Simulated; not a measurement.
# Te2W monolayer (1T): modes against uniaxial strain along a, the zigzag direction, with the width clamped, part 2 of 3

Aim: how do the optical modes of Te2W monolayer (1T) shift and split under this strain?

DFT LDA, scalar-relativistic, plane waves, PAW; PAW set soft_1.

So far. Step 4 (Tight relaxation): The largest force component left is 0.27 meV/Å, within the tolerances set.

### Step 5. Modes at rest

Phonons follow from the second derivative of the energy, found here by linear response.

The modes at rest are the reference of the series.

The input, input.yaml:

```yaml
crystal:
  lattice:
    - [3.4143858563, 0.0, 0.0]
    - [-1.7071929281, 2.9569448899, 0.0]
    - [0.0, 0.0, 30.424]
  atoms:
    - { symbol: W, position: [0.0, 0.0, 0.328687878] }
    - { symbol: Te, position: [0.3333333333, 0.6666666667, 0.3897287255] }
    - { symbol: Te, position: [0.6666666667, 0.3333333333, 0.2676470305] }
  periodic: [true, true, false]
kpoints:
  mp_grid: { grid: [15, 15, 1] }
hamiltonian:
  xc: lda
  pseudopotentials: { kind: paw, paw: { folder: soft_1 }, xc_functional: pbe }
scf:
  occupations: { method: methfessel_paxton, width: 0.2 }
output:
  eigenvalues: true
phonons:
  method: dfpt
```

Launch:

```sh
$ dft run input.yaml --threads 4 --pin off --max-ram 16384MiB --backend cpu --events-out ev --progress --plain --runs-dir out
```

Numbers of over 12 decimals in the logs are rounded to 6 here.

The program printed:

```text
Warning: crystal.symmetry: narrowed to the stabiliser of the run's FFT grids — unitary ops 12 → 6. A phonons.method: dfpt run fills in the rows of the dynamical matrix that it does not solve by its symmetry operations, which is exact only for operations that map its FFT grids onto themselves: filled in by any other, the frequencies could depend on the order in which like atoms are typed, or, by more than the grids' own error, on where the crystal sits among the grids' points. Excluded: 6 operations. The run can therefore solve more perturbations, solve them on more k-points, or both, and cost more. [rest of the remark cut]
[...]
Crystal: 3 atoms, lattice volume = 307.165 Å³
Basis set: ecut = 420 eV, 5981 PW (Γ), exchange–correlation on 48×48×432 points (8 copies of the dense FFT grid, shifted against one another)
Bands: 28, of which v1, the nominal top of the filled ones, is band 23 counted from 1 (22 counted from 0)
Symmetry: 12 space group operations
k-points: 64 of 225 (irreducible under 2 space group operations, time reversal used)
[...]
SCF iter   1: F=—  HF=-23785.401102 eV  |F-HF|=—  |Δ(HF+E_count)|=         —  Δρ=1.50e-2  dr2=3.62e0  ethr=3.10e-3  ⟨swp⟩=15.7  Hψ=13904  notcnv=0
[...]
SCF iter  11: F=-23784.808278 eV  HF=-23784.808278 eV  |F-HF|=4.00e-11  |Δ(HF+E_count)|=  7.17e-10  S|Δr|=    0.00e0  Δρ=2.06e-8  dr2=1.58e-12  ethr=1.00e-12  ⟨swp⟩=16.9  Hψ=16898  notcnv=0
SCF 1 converged in 11 iterations: F = -23784.808278 eV  dr2 = 1.58e-12
[...]
DFPT response loops at Γ: preconditioner auto → none (partly filled bands, converged f_vac=0.740); β = 0.50; Broyden in place of MSR1
SCF converged after 11 iterations
[...]
Free energy (F): -23784.808278 eV
[...]
Internal energy: -23784.813289 eV  (E = F + TS)
E sigma→0 (E₀):  -23784.809531 eV
Entropy (-TS):   0.005011 eV (1.670 meV/atom)
Fermi energy:    -4.238908 eV
Step filling:    the computed levels leave a gap of 0.0000 eV = 0.0 smearing widths at the electron count; against every level under it full and every level over it empty, smearing changes F+E_penalty+E_count by +1.680 meV and its σ→0 estimate by +0.428 meV
[...]
--- Band table (eV; the first three rows and the last of 64) ---
  k-point 0: bands = [... 19 lower, -6.8537, -5.8449, -4.8995, -4.8995, -2.6955, -2.6955, -0.9053 (-0.9063°), -0.5685, ... 1 higher]
  k-point 1: bands = [... 19 lower, -6.7284, -5.8455, -5.0631, -5.0144, -3.0151, -2.6453, -0.7869 (-0.7878°), -0.7613, ... 1 higher]
  k-point 2: bands = [... 19 lower, -6.6554, -6.0051, -5.4695, -5.2556, -3.4979, -2.5950, -1.6069 (-1.6069°), -0.5859, ... 1 higher]
  k-point 63: bands = [... 19 lower, -8.1032, -7.8891, -6.9992, -4.5350, -4.0777, -2.7966, -2.5774, -0.7791, ... 1 higher]
  ° read free of the cell's end (the report's vacuum.weakly_bound_levels)
--- Phonons (Γ-DFPT): 6 representative perturbations + reference, on 64 of 225 k-points (Σ response iterations 25) ---
  ASR residual: 7.193e-5 → 0.000e0 eV/Å²; symmetrization residual: 1.560e-5 eV/Å²
  The last average, over the group as it would stand without the narrowing to the FFT grids, took up to 2.596e-5 eV/Å² of the zone centre's force constants
  ASR residual per site (eV/Å²): 7.19e-5 6.93e-5 1.50e-5
  Γ frequencies (cm⁻¹): 0.00 0.00 0.00 118.84 118.84 155.02 155.02 170.79 218.01
  non-analytic LO–TO correction: not included (Born effective charges unavailable; polar crystals: no LO–TO splitting at Γ)
```

It took 92 s on 4 threads of Arm Neoverse V2, shared host; peak memory 1.8 GiB.

In the SCF lines HF is the Harris–Foulkes energy and dr2 the Hartree energy of the density residual, in eV; the loop may stop once dr2 is under the threshold and the program's other checks hold. Hψ counts applications of the Hamiltonian.

This step gave:

```
sum-rule residual before enforcement                    : 7.19e-5 eV/Å²
point group                                             : -3m
highest optical mode at the zone centre (no LO-TO term) : 218.0 cm⁻¹
lowest optical zone-centre mode                         : 118.8 cm⁻¹
```

Patterns of degenerate modes are one choice out of their space. The modes at Γ (shares of kinetic energy by element, %):

```
mode  frequency (cm⁻¹)  symmetry  W %  Te %
   1               0.0  acoustic   42    58
   2               0.0  acoustic   42    58
   3               0.0  acoustic   42    58
   4             118.8        Eg    0   100
   5             118.8        Eg    0   100
   6             155.0        Eu   58    42
   7             155.0        Eu   58    42
   8             170.8       A1g    0   100
   9             218.0       A2u   58    42
```

Displacements in mode 4 (118.8 cm⁻¹), the largest set to 1:
```
W1   0.00  0.00  0.00
Te2  0.87  1.00  0.00
Te3 -0.87 -1.00  0.00
```

Displacements in mode 7 (155.0 cm⁻¹), the largest set to 1:
```
W1   0.08  1.00  0.00
Te2 -0.06 -0.72  0.00
Te3 -0.06 -0.72  0.00
```

Before it was imposed, the acoustic sum rule was missed by 7.2e-5 eV/Å². Small misses are needed for a sound result but don't prove that mesh and cutoff are converged. The lowest optical mode is real, 119 cm⁻¹.

### Step 6. A member of the series: uniaxial strain of +5 % along a, the zigzag direction, with the width clamped

The cell takes a uniaxial strain of +5 % along a, the zigzag direction, with the width clamped. The cell is held, and the atoms relax in it.

input.yaml, the sections that differ from step 5:

```yaml
crystal:
  lattice:
    - [3.5851051493, 0.0, 0.0]
    - [-1.7925525746, 2.9569448899, 0.0]
    - [0.0, 0.0, 30.424]
  atoms:
    - { symbol: W, position: [0.0, 0.0, 0.328687878] }
    - { symbol: Te, position: [0.3377525019, 0.6755050038, 0.3885869598] }
    - { symbol: Te, position: [0.6622474981, 0.3244949962, 0.2687887962] }
  periodic: [true, true, false]
output:
  forces: true
  stress: true
  eigenvalues: true
relax:
  adjacent_minimum: "off"
  f_tol: 0.001
  max_steps: 60
# kpoints, hamiltonian, scf: as in step 5
# phonons: removed
```

The program printed:

```text
[...]
--- Relaxed structure (5 steps of the walk, 4 accepted, 0 SCFs on fresh bases) ---
  F+E_penalty+E_count = -23784.73920335 eV   max|allowed force component| = 1.107e-4 eV/Å
  cell:  # Å, volume = 322.5236 Å³
    - [3.5851051493, -3.031096757836774e-11, 0.0]
    - [-1.792552574625, 2.956945, 0.0]
    - [0.0, 0.0, 30.424]
  atoms:
    - { symbol: W, position: [0, 0, 0.328688] }
    - { symbol: Te, position: [0.338836, 0.677672, 0.388283] }
    - { symbol: Te, position: [0.661164, 0.322328, 0.269093] }
[key lines of the parts left out:]
SCF converged after 4 iterations
Free energy (F): -23784.739203 eV
Fermi energy:    -4.231615 eV
P = ½ c Tr σ = -1.8242 N/m
```

The job ended after 37 s (4 threads; peak memory 0.85 GiB).

Step by step:

```
step  energy less that of the first step (eV)  largest force component (eV/Å)
   1                                   0.0000                          0.1159
   2                                   0.0064                          0.3014
   3                                  -0.0013                          0.0019
   4                                  -0.0013                          0.0019
   5                                  -0.0013                          0.0001
```

Relaxation step 2 was tried and not accepted.

The run keeps the 4 symmetry operations that it works with, so distortions that break them were not tested.

The atoms that moved most (Å):

```
atom     dx      dy      dz  length
 Te2  0.000   0.006  -0.009   0.011
 Te3  0.000  -0.006   0.009   0.011
```

The relaxed structure:

```cif
data_structure
_symmetry_space_group_name_H-M 'P 1'
_symmetry_Int_Tables_number 1
_cell_length_a 3.5851
_cell_length_b 3.4579
_cell_length_c 30.4240
_cell_angle_alpha 90.000
_cell_angle_beta 90.000
_cell_angle_gamma 121.225
_cell_volume 322.52
loop_
_atom_site_label
_atom_site_type_symbol
_atom_site_fract_x
_atom_site_fract_y
_atom_site_fract_z
_atom_site_occupancy
W1 W 0.00000 0.00000 0.32869 1
Te2 Te 0.33884 0.67767 0.38828 1
Te3 Te 0.66116 0.32233 0.26909 1
```

This step gave:

| Quantity | Value |
| --- | --- |
| area per atom | 3.534 Å² |

The largest force component left is 0.11 meV/Å.

### Step 7. Zone-centre modes of the member: uniaxial strain of +5 % along a, the zigzag direction, with the width clamped

The zone-centre modes follow for uniaxial strain of +5 % along a, the zigzag direction, with the width clamped.

input.yaml, the sections that differ from step 6:

```yaml
crystal:
  lattice:
    - [3.5851051493, 0.0, 0.0]
    - [-1.7925525746, 2.9569448899, 0.0]
    - [0.0, 0.0, 30.424]
  atoms:
    - { symbol: W, position: [0.0, 0.0, 0.328687878] }
    - { symbol: Te, position: [0.3388357574, 0.6776715148, 0.3882832025] }
    - { symbol: Te, position: [0.6611642426, 0.3223284852, 0.2690925535] }
  periodic: [true, true, false]
output:
  eigenvalues: true
phonons:
  method: dfpt
# kpoints, hamiltonian, scf: as in step 6
# relax: removed
```

The program printed:

```text
[...]
Crystal: 3 atoms, lattice volume = 322.524 Å³
Basis set: ecut = 420 eV, 6253 PW (Γ), exchange–correlation on 48×48×432 points (8 copies of the dense FFT grid, shifted against one another)
Bands: 28, of which v1, the nominal top of the filled ones, is band 23 counted from 1 (22 counted from 0)
Symmetry: 4 space group operations
k-points: 64 of 225 (irreducible under 2 space group operations, time reversal used)
[...]
SCF iter   1: F=—  HF=-23785.269636 eV  |F-HF|=—  |Δ(HF+E_count)|=         —  Δρ=1.44e-2  dr2=3.04e0  ethr=3.10e-3  ⟨swp⟩=15.3  Hψ=13903  notcnv=0
[...]
SCF iter  11: F=-23784.739199 eV  HF=-23784.739199 eV  |F-HF|=9.46e-11  |Δ(HF+E_count)|=   1.89e-9  S|Δr|=    0.00e0  Δρ=3.27e-8  dr2=4.29e-12  ethr=1.00e-12  ⟨swp⟩=17.2  Hψ=15187  notcnv=0
SCF 1 converged in 11 iterations: F = -23784.739199 eV  dr2 = 4.29e-12
[...]
SCF converged after 11 iterations
[...]
Free energy (F): -23784.739199 eV
[...]
Internal energy: -23784.740584 eV  (E = F + TS)
E sigma→0 (E₀):  -23784.739545 eV
Entropy (-TS):   0.001385 eV (0.462 meV/atom)
Fermi energy:    -4.231629 eV
[...]
--- Band table (eV; the first three rows and the last of 64) ---
  k-point 0: bands = [... 19 lower, -6.9226, -5.5931, -5.2572, -4.8569, -3.3703, -2.9416, -0.9024 (-0.9032°), -0.5908, ... 1 higher]
  k-point 1: bands = [... 19 lower, -6.6643, -5.6180, -5.3974, -4.9905, -3.2943, -3.2486, -0.9083, -0.7160, ... 1 higher]
  k-point 2: bands = [... 19 lower, -6.4961, -5.9141, -5.6873, -5.2640, -3.6741, -3.1941, -1.6509 (-1.6509°), -0.9463, ... 1 higher]
  k-point 63: bands = [... 19 lower, -8.1003, -7.9120, -6.9487, -4.4865, -4.0538, -3.2895, -2.6479, -0.9299, ... 1 higher]
  ° read free of the cell's end (the report's vacuum.weakly_bound_levels)
[...]
ASR residual: 5.470e-5 → 0.000e0 eV/Å²; symmetrization residual: 2.288e-5 eV/Å²
[...]
ASR residual per site (eV/Å²): 5.47e-5 1.61e-5 1.88e-5
  Γ frequencies (cm⁻¹): 0.00 0.00 0.00 117.68 120.01 141.56 153.50 165.81 218.45
[...]
```

Run time: 2.2 min. Hardware: 4 threads; peak memory 1.9 GiB.

Numbers from this step:

| Item | Value |
| --- | --- |
| sum-rule residual before enforcement | 5.47e-5 eV/Å² |
| point group | 2/m |
| highest optical mode at the zone centre (no LO-TO term) | 218.4 cm⁻¹ |
| lowest optical zone-centre mode | 117.7 cm⁻¹ |

Patterns of degenerate modes are one choice out of their space. The modes at Γ (shares of kinetic energy by element, %):

```
mode  frequency (cm⁻¹)  symmetry  W %  Te %
   1               0.0  acoustic   42    58
   2               0.0  acoustic   42    58
   3               0.0  acoustic   42    58
   4             117.7        Bg    0   100
   5             120.0        Ag    0   100
   6             141.6        Au   58    42
   7             153.5        Bu   58    42
   8             165.8        Ag    0   100
   9             218.4        Bu   58    42
```

The lowest optical mode is real, 118 cm⁻¹, and the highest lies at 218.4 cm⁻¹.

### Step 8. A member of the series: uniaxial strain of -3 % along a, the zigzag direction, with the width clamped

The cell takes a uniaxial strain of -3 % along a, the zigzag direction, with the width clamped. The cell is held, and the atoms relax in it.

input.yaml, the sections that differ from step 7:

```yaml
crystal:
  lattice:
    - [3.3119542806, 0.0, 0.0]
    - [-1.6559771403, 2.9569448899, 0.0]
    - [0.0, 0.0, 30.424]
  atoms:
    - { symbol: W, position: [0.0, 0.0, 0.328687878] }
    - { symbol: Te, position: [0.3310385317, 0.6620770635, 0.3902598184] }
    - { symbol: Te, position: [0.6689614683, 0.3379229365, 0.2671159376] }
  periodic: [true, true, false]
output:
  forces: true
  stress: true
  eigenvalues: true
relax:
  adjacent_minimum: "off"
  f_tol: 0.001
  max_steps: 60
# kpoints, hamiltonian, scf: as in step 7
# phonons: removed
```

The program printed:

```text
[...]
Crystal: 3 atoms, lattice volume = 297.950 Å³
Basis set: ecut = 420 eV, 5857 PW (Γ)
Bands: 28, of which v1, the nominal top of the filled ones, is band 23 counted from 1 (22 counted from 0)
Symmetry: 4 space group operations
[...]
k-points: 64 of 225
[...]
--- Relaxed structure (5 steps of the walk, 4 accepted, 0 SCFs on fresh bases) ---
  F+E_penalty+E_count = -23784.77420596 eV   max|allowed force component| = 9.578e-6 eV/Å
  cell:  # Å, volume = 297.9503 Å³
    - [3.3119542806, 0.0, 0.0]
    - [-1.6559771403, 2.9569448899, 0.0]
    - [0.0, 0.0, 30.424]
  atoms:
    - { symbol: W, position: [0, 0, 0.328687878] }
    - { symbol: Te, position: [0.329869, 0.659738, 0.390514] }
    - { symbol: Te, position: [0.670131, 0.340262, 0.266861] }
[key lines of the parts left out:]
SCF converged after 4 iterations
Free energy (F): -23784.774206 eV
Fermi energy:    -4.260710 eV
P = ½ c Tr σ = 1.8505 N/m
```

The job ended after 37 s (4 threads; peak memory 0.81 GiB).

Relaxation path:

```
step  energy less that of the first step (eV)  largest force component (eV/Å)
   1                                   0.0000                          0.1120
   2                                   0.0056                          0.2860
   3                                  -0.0012                          0.0022
   4                                  -0.0012                          0.0015
   5                                  -0.0012                          0.0000
```

Relaxation step 2 was tried and not accepted.

Forces are held to the 4 operations that the run works with; a distortion that breaks them can't arise in this run.

The atoms that moved most (Å):

```
atom     dx      dy      dz  length
 Te3  0.000   0.007  -0.008   0.010
 Te2  0.000  -0.007   0.008   0.010
```

The relaxed structure:

```xyz
3
Lattice="3.3120 0.0000 0.0000 -1.6560 2.9569 0.0000 0.0000 0.0000 30.4240" Properties=species:S:1:pos:R:3
W     0.0000    0.0000   10.0000
Te    0.0000    1.9508   11.8810
Te    1.6560    1.0061    8.1190
```

Numbers from this step:

```
area per atom : 3.264 Å²
```

The largest force component left is 0.0096 meV/Å.

### Step 9. Zone-centre modes of the member: uniaxial strain of -3 % along a, the zigzag direction, with the width clamped

The zone-centre modes follow for uniaxial strain of -3 % along a, the zigzag direction, with the width clamped.

input.yaml, the sections that differ from step 8:

```yaml
crystal:
  lattice:
    - [3.3119542806, 0.0, 0.0]
    - [-1.6559771403, 2.9569448899, 0.0]
    - [0.0, 0.0, 30.424]
  atoms:
    - { symbol: W, position: [0.0, 0.0, 0.328687878] }
    - { symbol: Te, position: [0.3298691161, 0.6597382323, 0.3905144614] }
    - { symbol: Te, position: [0.6701308839, 0.3402617677, 0.2668612946] }
  periodic: [true, true, false]
output:
  eigenvalues: true
phonons:
  method: dfpt
# kpoints, hamiltonian, scf: as in step 8
# relax: removed
```

The program printed:

```text
[...]
Crystal: 3 atoms, lattice volume = 297.950 Å³
Basis set: ecut = 420 eV, 5857 PW (Γ), exchange–correlation on 48×48×432 points (8 copies of the dense FFT grid, shifted against one another)
Bands: 28, of which v1, the nominal top of the filled ones, is band 23 counted from 1 (22 counted from 0)
Symmetry: 4 space group operations
[...]
k-point 63: bands = [... 19 lower, -8.1202, -7.8253, -7.0043, -4.5582, -4.0762, -2.8863, -2.1009, -0.6951, ... 1 higher]
  ° read free of the cell's end (the report's vacuum.weakly_bound_levels)
[...]
ASR residual: 4.668e-5 → 0.000e0 eV/Å²; symmetrization residual: 1.775e-5 eV/Å²
[...]
ASR residual per site (eV/Å²): 4.67e-5 1.29e-5 3.43e-5
  Γ frequencies (cm⁻¹): 0.00 0.00 0.00 118.16 119.23 154.93 159.49 173.45 217.47
[...]
[key lines of the parts left out:]
SCF converged after 11 iterations
Free energy (F): -23784.774193 eV
Fermi energy:    -4.260724 eV
```

Run time: 2 min. Hardware: 4 threads; peak memory 1.8 GiB.

Numbers from this step:

| Quantity | Value |
| --- | --- |
| sum-rule residual before enforcement | 4.67e-5 eV/Å² |
| highest optical mode at the zone centre (no LO-TO term) | 217.5 cm⁻¹ |
| lowest optical zone-centre mode | 118.2 cm⁻¹ |

[end of part 2 of 3]

[Logs are printed without paths, hosts, clocks, repeated set-up lines and the standing remarks that a program may print on its own settings, such as how far it seeks lower states.]

[Hosts, paths, dates, database ids (printed as entryN), source tags and the programs' standing remarks are cut or masked in the printed files.]
